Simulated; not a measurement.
**Si_Ga (−1) in a 54-atom cell of GaN (F-43m)**

Wanted: the geometry of Si_Ga at charge −1 in GaN (F-43m), and the states that it brings. We take a cell of 54 host atoms with 1 Ga taken out and 1 Si put in.

Main program and level: unnamed code; plane-wave PAW DFT, r2SCAN; relaxation and single points of a defect supercell at fixed charge in a uniform background.

## 1. Set-up

The cell holds 54 atoms: 26 Ga, 27 N and 1 Si. Its edges and angles: a = 9.542 Å, b = 9.542 Å, c = 9.542 Å, α = 60.0°, β = 60.0°, γ = 60.0°. It derives from GaN (space group F-43m). Nearest the centre at fractional (0.333, 0.667, 0.667): Si35 at 0.00 Å, N30 at 1.95 Å, N18 at 1.95 Å, N34 at 1.95 Å, N36 at 1.95 Å, Ga33 at 3.18 Å, Ga51 at 3.18 Å, Ga29 at 3.18 Å. The cell carries charge −1.

Structure file:

```xyz
54
Lattice="0.0000 6.7473 6.7473 6.7473 0.0000 6.7473 6.7473 6.7473 0.0000" Properties=species:S:1:pos:R:3 pbc="T T T"
Ga    0.0000    0.0000    0.0000
N     1.1245    1.1245    1.1245
Ga    2.2491    2.2491    0.0000
N     3.3736    3.3736    1.1245
Ga    4.4982    4.4982    0.0000
N     5.6227    5.6227    1.1245
Ga    2.2491    0.0000    2.2491
N     3.3736    1.1245    3.3736
Ga    4.4982    2.2491    2.2491
N     5.6227    3.3736    3.3736
Ga    6.7473    4.4982    2.2491
N     7.8718    5.6227    3.3736
Ga    4.4982    0.0000    4.4982
N     5.6227    1.1245    5.6227
Ga    6.7473    2.2491    4.4982
N     7.8718    3.3736    5.6227
Ga    8.9964    4.4982    4.4982
N    10.1209    5.6227    5.6227
Ga    0.0000    2.2491    2.2491
N     1.1245    3.3736    3.3736
Ga    2.2491    4.4982    2.2491
N     3.3736    5.6227    3.3736
Ga    4.4982    6.7473    2.2491
N     5.6227    7.8718    3.3736
Ga    2.2491    2.2491    4.4982
N     3.3736    3.3736    5.6227
Ga    4.4982    4.4982    4.4982
N     5.6227    5.6227    5.6227
Ga    6.7473    6.7473    4.4982
N     7.8718    7.8718    5.6227
Ga    4.4982    2.2491    6.7473
N     5.6227    3.3736    7.8718
Ga    6.7473    4.4982    6.7473
N     7.8718    5.6227    7.8718
Si    8.9964    6.7473    6.7473
N    10.1209    7.8718    7.8718
Ga    0.0000    4.4982    4.4982
N     1.1245    5.6227    5.6227
Ga    2.2491    6.7473    4.4982
N     3.3736    7.8718    5.6227
Ga    4.4982    8.9964    4.4982
N     5.6227   10.1209    5.6227
Ga    2.2491    4.4982    6.7473
N     3.3736    5.6227    7.8718
Ga    4.4982    6.7473    6.7473
N     5.6227    7.8718    7.8718
Ga    6.7473    8.9964    6.7473
N     7.8718   10.1209    7.8718
Ga    4.4982    4.4982    8.9964
N     5.6227    5.6227   10.1209
Ga    6.7473    6.7473    8.9964
N     7.8718    7.8718   10.1209
Ga    8.9964    8.9964    8.9964
N    10.1209   10.1209   10.1209
```

Screening for the image-charge correction: ε∞ = 6.00, ε0 = 10.56, computed on the host (DFPT, PBEsol, on the r2SCAN cell), and a cell off the functional's own equilibrium shifts the ionic part.

The cell's shortest repeat is 9.5 Å.

## 2. Geometry, r2SCAN

Random displacements of about 0.05 Å break the site symmetry at the start, so that the relaxation can reach a distorted minimum if there is one. Forces are taken on a 2×2×2 shifted mesh. The cell holds 1 electron more than the neutral one, with a uniform background that keeps it neutral on the whole.

qm1.relax/input.yaml

```yaml
crystal:
  lattice:
    - [0.0, 6.74729083, 6.74729083]
    - [6.74729083, 0.0, 6.74729083]
    - [6.74729083, 6.74729083, 0.0]
  atoms:
    - { symbol: Ga, position: [0.0, 0.0, 0.0] }
    - { symbol: "N", position: [0.08333333, 0.08333333, 0.08333333] }
    - { symbol: Ga, position: [0.0, 0.0, 0.33333333] }
    - { symbol: "N", position: [0.08333333, 0.08333333, 0.41666667] }
    - { symbol: Ga, position: [0.0, 0.0, 0.66666667] }
    - { symbol: "N", position: [0.08333333, 0.08333333, 0.75] }
    - { symbol: Ga, position: [0.0, 0.33333333, 0.0] }
    - { symbol: "N", position: [0.08333333, 0.41666667, 0.08333333] }
    - { symbol: Ga, position: [0.0, 0.33333333, 0.33333333] }
    - { symbol: "N", position: [0.08333333, 0.41666667, 0.41666667] }
    - { symbol: Ga, position: [0.0, 0.33333333, 0.66666667] }
    - { symbol: "N", position: [0.08333333, 0.41666667, 0.75] }
    - { symbol: Ga, position: [0.0, 0.66666667, 0.0] }
    - { symbol: "N", position: [0.08333333, 0.75, 0.08333333] }
    - { symbol: Ga, position: [0.0, 0.66666667, 0.33333333] }
    - { symbol: "N", position: [0.08333333, 0.75, 0.41666667] }
    - { symbol: Ga, position: [0.0, 0.66666667, 0.66666667] }
    - { symbol: "N", position: [0.08333333, 0.75, 0.75] }
    - { symbol: Ga, position: [0.33333333, 0.0, 0.0] }
    - { symbol: "N", position: [0.41666667, 0.08333333, 0.08333333] }
    - { symbol: Ga, position: [0.33333333, 0.0, 0.33333333] }
    - { symbol: "N", position: [0.41666667, 0.08333333, 0.41666667] }
    - { symbol: Ga, position: [0.33333333, 0.0, 0.66666667] }
    - { symbol: "N", position: [0.41666667, 0.08333333, 0.75] }
    - { symbol: Ga, position: [0.33333333, 0.33333333, 0.0] }
    - { symbol: "N", position: [0.41666667, 0.41666667, 0.08333333] }
    - { symbol: Ga, position: [0.33333333, 0.33333333, 0.33333333] }
    - { symbol: "N", position: [0.41666667, 0.41666667, 0.41666667] }
    - { symbol: Ga, position: [0.33333333, 0.33333333, 0.66666667] }
    - { symbol: "N", position: [0.41666667, 0.41666667, 0.75] }
    - { symbol: Ga, position: [0.33333333, 0.66666667, 0.0] }
    - { symbol: "N", position: [0.41666667, 0.75, 0.08333333] }
    - { symbol: Ga, position: [0.33333333, 0.66666667, 0.33333333] }
    - { symbol: "N", position: [0.41666667, 0.75, 0.41666667] }
    - { symbol: Si, position: [0.33333333, 0.66666667, 0.66666667] }
    - { symbol: "N", position: [0.41666667, 0.75, 0.75] }
    - { symbol: Ga, position: [0.66666667, 0.0, 0.0] }
    - { symbol: "N", position: [0.75, 0.08333333, 0.08333333] }
    - { symbol: Ga, position: [0.66666667, 0.0, 0.33333333] }
    - { symbol: "N", position: [0.75, 0.08333333, 0.41666667] }
    - { symbol: Ga, position: [0.66666667, 0.0, 0.66666667] }
    - { symbol: "N", position: [0.75, 0.08333333, 0.75] }
    - { symbol: Ga, position: [0.66666667, 0.33333333, 0.0] }
    - { symbol: "N", position: [0.75, 0.41666667, 0.08333333] }
    - { symbol: Ga, position: [0.66666667, 0.33333333, 0.33333333] }
    - { symbol: "N", position: [0.75, 0.41666667, 0.41666667] }
    - { symbol: Ga, position: [0.66666667, 0.33333333, 0.66666667] }
    - { symbol: "N", position: [0.75, 0.41666667, 0.75] }
    - { symbol: Ga, position: [0.66666667, 0.66666667, 0.0] }
    - { symbol: "N", position: [0.75, 0.75, 0.08333333] }
    - { symbol: Ga, position: [0.66666667, 0.66666667, 0.33333333] }
    - { symbol: "N", position: [0.75, 0.75, 0.41666667] }
    - { symbol: Ga, position: [0.66666667, 0.66666667, 0.66666667] }
    - { symbol: "N", position: [0.75, 0.75, 0.75] }
  host:
    repeats: [3, 3, 3]
    atoms:
      - { symbol: Ga, position: [0.0, 0.0, 0.0] }
      - { symbol: "N", position: [0.25, 0.25, 0.25] }
total_charge: -1
basis:
  ecutwfc: 500
  xc_grid: 2
hamiltonian:
  xc: r2scan
  pseudopotentials: { kind: paw, paw: { folder: soft_1 } }
kpoints:
  mp_grid: { grid: [2, 2, 2], shift: [0.5, 0.5, 0.5] }
scf:
  occupations: { method: fixed }
  max_iter: 60
output:
  forces: true
  charged_corrections:
    epsilon: 6.0
    static_epsilon: 10.56
    defect_position: [0.333333, 0.666667, 0.666667]
relax:
  f_tol: 0.02
  max_steps: 80
  random_displacement: { amplitude: 0.05, seed: 5161 }
checkpoint:
  write: "../qm1.relax.run"
  compress: false
  write_wavefunctions: true
  write_every: 100000
```

Command:

```bash
$ dft run input.yaml --threads 4 --pin off --max-ram 15073MiB --backend cpu --events-out ev --progress --plain --runs-dir out
```

Numbers of over 12 decimals in the logs are rounded to 6 here.

Output:

```text
[... repeated set-up lines and file paths are left out, and long positions are rounded to six places ...]
Engine: dft, aarch64-unknown-linux-gnu
Pseudopotentials: kind: paw
Pseudopotential: Ga, paw, valence charge 13, recommended cutoff 500 eV (meta_gga), soft_1/Ga.paw
Pseudopotential: N, paw, valence charge 5, recommended cutoff 500 eV (meta_gga), soft_1/N.paw
Pseudopotential: Si, paw, valence charge 4, recommended cutoff 500 eV (meta_gga), soft_1/Si.paw
Functional definition: r2SCAN
  parameter k0 = 0.174
  parameter k1 = 0.065
  parameter a1 = 4.9479
  exchange = r2scan_x(k0 = k0, k1 = k1, a1 = a1)
  correlation = r2scan_c
Crystal: 54 atoms, lattice volume = 614.353 Å³
Basis set: ecut = 500 eV, 15593 PW (Γ), exchange–correlation on 144×144×144 points (8 copies of the dense FFT grid, shifted against one another)
Bands: 293, of which v1, the nominal top of the filled ones, is band 239 counted from 1 (238 counted from 0)
Symmetry: 1 space group operations
k-points: 4 of 8 (time reversal used)
Non-local potential: Ga, projectors of the file, l = 0: 2, l = 1: 2, l = 2: 3, l = 3: 1
Non-local potential: N, projectors of the file, l = 0: 2, l = 1: 2, l = 2: 1
Non-local potential: Si, projectors of the file, l = 0: 2, l = 1: 2, l = 2: 1
PAW form: soft (Blöchl's): semilocal exchange-correlation on the pseudo side does not see the compensation charge
PAW frozen core: Ga, regenerated for the run's functional (the file was generated under x = pbe(κ = 0.804, μ = 0.219515), c = pbe(β = 0.066725))
PAW frozen core: N, regenerated for the run's functional (the file was generated under x = pbe(κ = 0.804, μ = 0.219515), c = pbe(β = 0.066725))
PAW frozen core: Si, regenerated for the run's functional (the file was generated under x = pbe(κ = 0.804, μ = 0.219515), c = pbe(β = 0.066725))
PAW one-centre angular grid: Ga, 590 points (default); XC on 160 Gauss nodes
PAW one-centre angular grid: N, 302 points (default); XC on 160 Gauss nodes
PAW one-centre angular grid: Si, 302 points (default); XC on 160 Gauss nodes
Initial density: superposition of atomic densities (chi_scale 0.1, normalization cell, long waves kept (reshape's long-wave potential 0.11 eV rms))
Initial wavefunctions: pseudopotential atomic-orbital guess
Functional: x = r2scan, c = r2scan; τ floored in thin density (d = 2e-4 eV/Å³)
SCF iter   1: F=—  HF=-109607.363678 eV  |F-HF|=—  |Δ(HF+E_count)|=         —  Δρ=1.10e-1  dr2=6.73e1  dr2_τ=7.90e0  ethr=3.10e-3  ⟨swp⟩=4.0  Hψ=3152  notcnv=0  defer=199
preconditioner: auto → Resta (q_TF=auto, 2.617 Å⁻¹)  ε∞=4.5  [insulator: Δε(μ)=0.580 eV  Ē_g=17.619 eV  n_scr=168 (ndim 8)  ℏωp=32.8 eV  f_vac=0.000  ε∞_Penn≈4.5]
SCF iter   2: F=—  HF=-109593.947496 eV  |F-HF|=—  |Δ(HF+E_count)|=    1.34e1  Δρ=4.89e-2  dr2=8.57e0  dr2_τ=1.03e0  ethr=3.10e-3  ⟨swp⟩=3.0  Hψ=2262  notcnv=0  defer=207
SCF iter   3: F=—  HF=-109595.059256 eV  |F-HF|=—  |Δ(HF+E_count)|=    1.11e0  Δρ=1.79e-2  dr2=1.38e0  dr2_τ=9.02e-2  ethr=1.79e-3  ⟨swp⟩=2.2  Hψ=1320  notcnv=0  defer=208
SCF iter   4: F=—  HF=-109595.045165 eV  |F-HF|=—  |Δ(HF+E_count)|=   1.41e-2  Δρ=3.06e-3  dr2=4.93e-2  dr2_τ=4.13e-3  ethr=2.89e-4  ⟨swp⟩=2.0  Hψ=1297  notcnv=0  defer=207
SCF iter   5: F=—  HF=-109595.065239 eV  |F-HF|=—  |Δ(HF+E_count)|=   2.01e-2  Δρ=2.31e-3  dr2=1.72e-2  dr2_τ=6.75e-4  ethr=1.03e-5  ⟨swp⟩=2.5  Hψ=1941  notcnv=0  defer=208
SCF iter   6: F=—  HF=-109595.058573 eV  |F-HF|=—  |Δ(HF+E_count)|=   6.67e-3  Δρ=3.37e-4  dr2=8.39e-4  dr2_τ=4.60e-5  ethr=3.60e-6  ⟨swp⟩=2.0  Hψ=1941  notcnv=0  defer=208
SCF iter   7: F=—  HF=-109595.058584 eV  |F-HF|=—  |Δ(HF+E_count)|=   1.06e-5  Δρ=1.19e-4  dr2=7.13e-5  dr2_τ=1.01e-5  ethr=1.75e-7  ⟨swp⟩=2.0  Hψ=2105  notcnv=0  defer=208
SCF iter   8: F=—  HF=-109595.058624 eV  |F-HF|=—  |Δ(HF+E_count)|=   3.98e-5  Δρ=5.39e-5  dr2=1.61e-5  dr2_τ=2.35e-6  ethr=2.09e-9  ⟨swp⟩=4.0  Hψ=3945  notcnv=0
SCF iter   9: F=-109595.058631 eV  HF=-109595.058631 eV  |F-HF|=2.77e-7  |Δ(HF+E_count)|=   7.19e-6  Δρ=1.61e-5  dr2=1.21e-6  dr2_τ=8.52e-8  ethr=2.09e-9  ⟨swp⟩=4.0  Hψ=3266  notcnv=0
SCF 1 converged in 9 iterations: F = -109595.058631 eV  dr2 = 1.21e-6
  greatest PAW one-centre occupation: 0.994 electrons in one spin orbital (limit 2), on the Ga atom at site 2 (counted from 0), in its partial waves of l = 2
relax step   1: F+E_penalty+E_count = -109595.05863115 eV  Δ(F+E_penalty+E_count) = +0.000e0 eV  max|allowed force component| = 2.238e0 eV/Å  Δτ_max = 0.0000 Å  (9 SCF iters, dr2 threshold 1.00e-5 eV, accepted)
[... the SCF cycles and remarks between the steps are left out from here to the last step ...]
relax step   2: F+E_penalty+E_count = -109596.61036753 eV  Δ(F+E_penalty+E_count) = -1.552e0 eV  max|allowed force component| = 1.676e0 eV/Å  Δτ_max = 0.0837 Å  (6 SCF iters, dr2 threshold 1.00e-4 eV, accepted)
relax step   3: F+E_penalty+E_count = -109597.45135673 eV  Δ(F+E_penalty+E_count) = -8.410e-1 eV  max|allowed force component| = 1.492e-1 eV/Å  Δτ_max = 0.1261 Å  (6 SCF iters, dr2 threshold 1.00e-4 eV, accepted)
relax step   4: F+E_penalty+E_count = -109597.46273384 eV  Δ(F+E_penalty+E_count) = -1.138e-2 eV  max|allowed force component| = 3.457e-2 eV/Å  Δτ_max = 0.0123 Å  (6 SCF iters, dr2 threshold 1.39e-6 eV, accepted)
relax step   5: F+E_penalty+E_count = -109597.46322262 eV  Δ(F+E_penalty+E_count) = -4.888e-4 eV  max|allowed force component| = 2.630e-2 eV/Å  Δτ_max = 0.0026 Å  (6 SCF iters, accepted)
SCF iter   1: F=—  HF=-109597.463317 eV  |F-HF|=—  |Δ(HF+E_count)|=         —  Δρ=7.74e-5  dr2=1.80e-5  dr2_τ=6.44e-5  ethr=7.24e-8  ⟨swp⟩=4.0  Hψ=2638  notcnv=0  defer=207
SCF iter   2: F=—  HF=-109597.463267 eV  |F-HF|=—  |Δ(HF+E_count)|=   4.97e-5  Δρ=4.08e-5  dr2=4.84e-6  dr2_τ=1.27e-7  ethr=3.76e-9  ⟨swp⟩=2.0  Hψ=2232  notcnv=0  defer=197
SCF iter   3: F=—  HF=-109597.463267 eV  |F-HF|=—  |Δ(HF+E_count)|=   2.59e-7  Δρ=1.02e-5  dr2=5.65e-7  dr2_τ=1.02e-7  ethr=1.01e-9  ⟨swp⟩=2.0  Hψ=1931  notcnv=0  defer=197
SCF iter   4: F=-109597.463267 eV  HF=-109597.463267 eV  |F-HF|=2.78e-9  |Δ(HF+E_count)|=   1.24e-8  Δρ=3.21e-6  dr2=4.52e-8  dr2_τ=5.98e-9  ethr=2.09e-11  ⟨swp⟩=3.0  Hψ=4134  notcnv=0
SCF 6 converged in 4 iterations: F = -109597.463267 eV  dr2 = 4.52e-8
relax step   6: F+E_penalty+E_count = -109597.46326725 eV  Δ(F+E_penalty+E_count) = -4.462e-5 eV  max|allowed force component| = 3.390e-3 eV/Å  Δτ_max = 0.0009 Å  (4 SCF iters, accepted)
NSCF: frozen V_eff on 4 k-points
the band table was solved once a step of the walk had ended and its energy, with any forces and stress, was formed, with the checks that follow a solve (4623 applications of the Hamiltonian). They found nothing against the state; [...]
iter 1 solved again at ethr=9.46e-12 eV; its pass at ethr=3.10e-3 eV (dr2=4.52e-8 eV) is discarded
SCF iter   1: F=—  HF=-109597.463267 eV  |F-HF|=—  |Δ(HF+E_count)|=         —  Δρ=3.21e-6  dr2=4.52e-8  dr2_τ=5.98e-9  ethr=9.46e-12  ⟨swp⟩=1.0  Hψ=3252  notcnv=0
SCF iter   2: F=-109597.463267 eV  HF=-109597.463267 eV  |F-HF|=4.34e-9  |Δ(HF+E_count)|=   8.59e-9  Δρ=1.87e-6  dr2=1.62e-8  dr2_τ=6.40e-10  ethr=9.46e-12  ⟨swp⟩=3.0  Hψ=3100  notcnv=0
SCF 7 converged in 2 iterations: F = -109597.463267 eV  dr2 = 1.62e-8
NSCF: frozen V_eff on 4 k-points
the band table was solved once a step of the walk had ended and its energy, with any forces and stress, was formed, with the checks that follow a solve (3576 applications of the Hamiltonian). They found nothing against the state; [...]
SCF converged after 2 iterations
Free energy (F): -109597.463267 eV
Harris-Foulkes:  -109597.463267 eV  (|F-HF|=4.34e-9)
Internal energy: -109597.463267 eV  (E = F + TS)
E sigma→0 (E₀):  -109597.463267 eV
Fermi energy:    13.127446 eV
--- Per-component energies (eV) ---
  E_band       = -391.893083
  E_kinetic    = 6446.779699
  E_local      = -37508.988199  (includes V_loc(G=0)·N_el)
  E_nonlocal   = -1326.581158
  E_hartree    = 23672.135647
  E_xc         = -3138.952487
  E_vxc        = -3797.546283  (∫ρ·V_xc dr)
  E_paw        = -56313.841680  (= ΣΔE_a)
  E_vpaw       = -11757.227379  (= ΣTr[D̂ρ^β])
  E_aug_tail   = 0.000495  (compensation charges beyond the density's cutoff)
  E_vtau       = 207.399086  (kinetic-family band-sum trace: ∫τ·v_τ [+ j·A + Jᵃ·Aᵃ] dr)
  E_ewald      = -41410.161203
  E_core_change = -17.854382  (= ΣΔE_core)
  E_smearing   = -0.000000  (= −TS)
  E_closure    = -0.000000  (closes the sum)
  E_deformation_potential = -18.004581  (in the stress; not in F)
  Σ components = -109597.463267   (vs F -109597.463267, Δ=0.00e0)
--- Forces (eV/Å), atoms counted from 1 ---
  atom   1  Ga     0.00007199     0.00045060     0.00018441
  atom   2  N     -0.00015637     0.00015742     0.00004210
  [... 14 atoms left out ...]
  atom  17  Ga    -0.00036174    -0.00201634    -0.00189465
  atom  18  N     -0.00216578     0.00107918     0.00339202
  [... 6 atoms left out ...]
  atom  25  Ga     0.00041836     0.00194811    -0.00141816
  [... 3 atoms left out ...]
  atom  29  Ga    -0.00150505     0.00000632    -0.00109397
  atom  30  N     -0.00045382    -0.00046723     0.00262599
  [... 2 atoms left out ...]
  atom  33  Ga    -0.00000017     0.00077801    -0.00013208
  atom  34  N     -0.00027699     0.00011136     0.00177345
  atom  35  Si     0.00080397     0.00067862    -0.00260765
  atom  36  N     -0.00102487    -0.00021275     0.00214802
  [... 10 atoms left out ...]
  atom  47  Ga     0.00018387     0.00012904    -0.00051676
  [... 7 atoms left out ...]
  max |Σ_I F_I| component: 7.94e-3 eV/Å
--- Charged-cell corrections in eV (Makov–Payne, q = -1.000 e, ε = 10.560) ---
  F (periodic)     = -109597.463267  (uncorrected; the corrections below are reported, never added to it)
  E_corr1          = +0.231646  (monopole, q²α_M/2εL)
  F Makov-Payne    = -109597.231621  (F + E_corr1; no measured alignment; for a localised charge, not one spread in a band: unchecked)
  no potential alignment in this run, which stands beside a crystal: run the host's input off dft write-host-input, and read the two finished runs by dft place-levels (neither reads a slab, a wire or a sheet, whose cell leaves a vacuum)
--- Band table (eV) ---
  k-point 0: bands = ["-7.5976", "-7.0364", "-6.7459", "-6.6112", [... 285 left out ...] "18.8410", "18.9969", "19.7759", "19.8003"]
  k-point 1: bands = ["-7.5278", "-7.0166", "-6.8548", "-6.7291", [... 285 left out ...] "18.5645", "18.9764", "19.1257", "19.5005"]
  [... further k-points left out ...]
--- Relaxed structure (6 steps of the walk, 6 accepted, 0 SCFs on fresh bases) ---
  F+E_penalty+E_count = -109597.46326725 eV   max|allowed force component| = 3.390e-3 eV/Å
  atoms:
    - { symbol: Ga, position: [-0.000896, 0.000964, -6.664414211409147e-5] }
    - { symbol: N, position: [0.082386, 0.084146, 0.083109] }
    [... 14 atoms left out ...]
    - { symbol: Ga, position: [0.000886, 0.666343, 0.665309] }
    - { symbol: N, position: [0.104090, 0.743540, 0.742524] }
    [... 6 atoms left out ...]
    - { symbol: Ga, position: [0.331749, 0.335501, 2.9856842665487715e-5] }
    [... 3 atoms left out ...]
    - { symbol: Ga, position: [0.331750, 0.335471, 0.665309] }
    - { symbol: N, position: [0.408939, 0.438691, 0.742523] }
    [... 2 atoms left out ...]
    - { symbol: Ga, position: [0.331749, 0.666348, 0.334414] }
    - { symbol: N, position: [0.408943, 0.743542, 0.437662] }
    - { symbol: Si, position: [0.332705, 0.667298, 0.666245] }
    - { symbol: N, position: [0.408960, 0.743561, 0.742547] }
    [... 10 atoms left out ...]
    - { symbol: Ga, position: [0.666485, 0.335493, 0.665304] }
    [... 7 atoms left out ...]
```

Wall time 5.7 min (4 threads of Arm Neoverse V1, shared host); peak memory 5.1 GiB; 22 min of CPU time.

The steps of the relaxation:

| step | energy less that of the first step (eV) | largest force component (eV/Å) |
| --- | --- | --- |
| 1 | 0.0000 | 2.2381 |
| 2 | -1.5517 | 1.6760 |
| 3 | -2.3927 | 0.1492 |
| 4 | -2.4041 | 0.0346 |
| 5 | -2.4046 | 0.0263 |
| 6 | -2.4046 | 0.0034 |

The atoms that moved most (Å, from the sites as typed, ahead of the random displacement, the mean shift of all atoms taken out):

| atom | dx | dy | dz | length |
| --- | --- | --- | --- | --- |
| N34 | 0.096 | 0.096 | -0.096 | 0.167 |
| N30 | 0.096 | -0.096 | 0.096 | 0.166 |
| N18 | -0.096 | 0.096 | 0.096 | 0.166 |
| N36 | -0.096 | -0.096 | -0.096 | 0.166 |
| Ga31 | -0.004 | -0.004 | -0.013 | 0.015 |
| Ga23 | -0.004 | -0.013 | -0.004 | 0.015 |
| Ga53 | -0.013 | -0.004 | -0.004 | 0.015 |
| Ga17 | -0.013 | 0.003 | 0.003 | 0.014 |

The largest force component ends at 0.0034 eV/Å, within the tolerance of 0.02 eV/Å. The energy fell by 2.40 eV, counted from the randomly displaced start.

Neighbours of Si35 at the end:

```
atom  distance (Å)
 N34         1.781
 N30         1.781
 N18         1.781
 N36         1.783
Ga17         3.175
Ga29         3.175
Ga13         3.175
 Ga5         3.175
Ga33         3.175
Ga25         3.176
Ga47         3.176
Ga51         3.176
Ga21         3.176
Ga53         3.176
Ga23         3.176
Ga31         3.176
```

(Part 1 of 2 ends here.)

[Logs are printed without paths, hosts, clocks, repeated set-up lines and the standing remarks that a program may print on its own settings, such as how far it seeks lower states.]

[Hosts, paths, dates, database ids (printed as entryN), source tags and the programs' standing remarks are cut or masked in the printed files.]

[A defect's name tells the site on which it was built; relaxed atoms can leave that site.]

[For some hosts the program warned that the k-mesh of the response run may be too coarse for force constants and the static dielectric constant; such warnings are not shown here.]
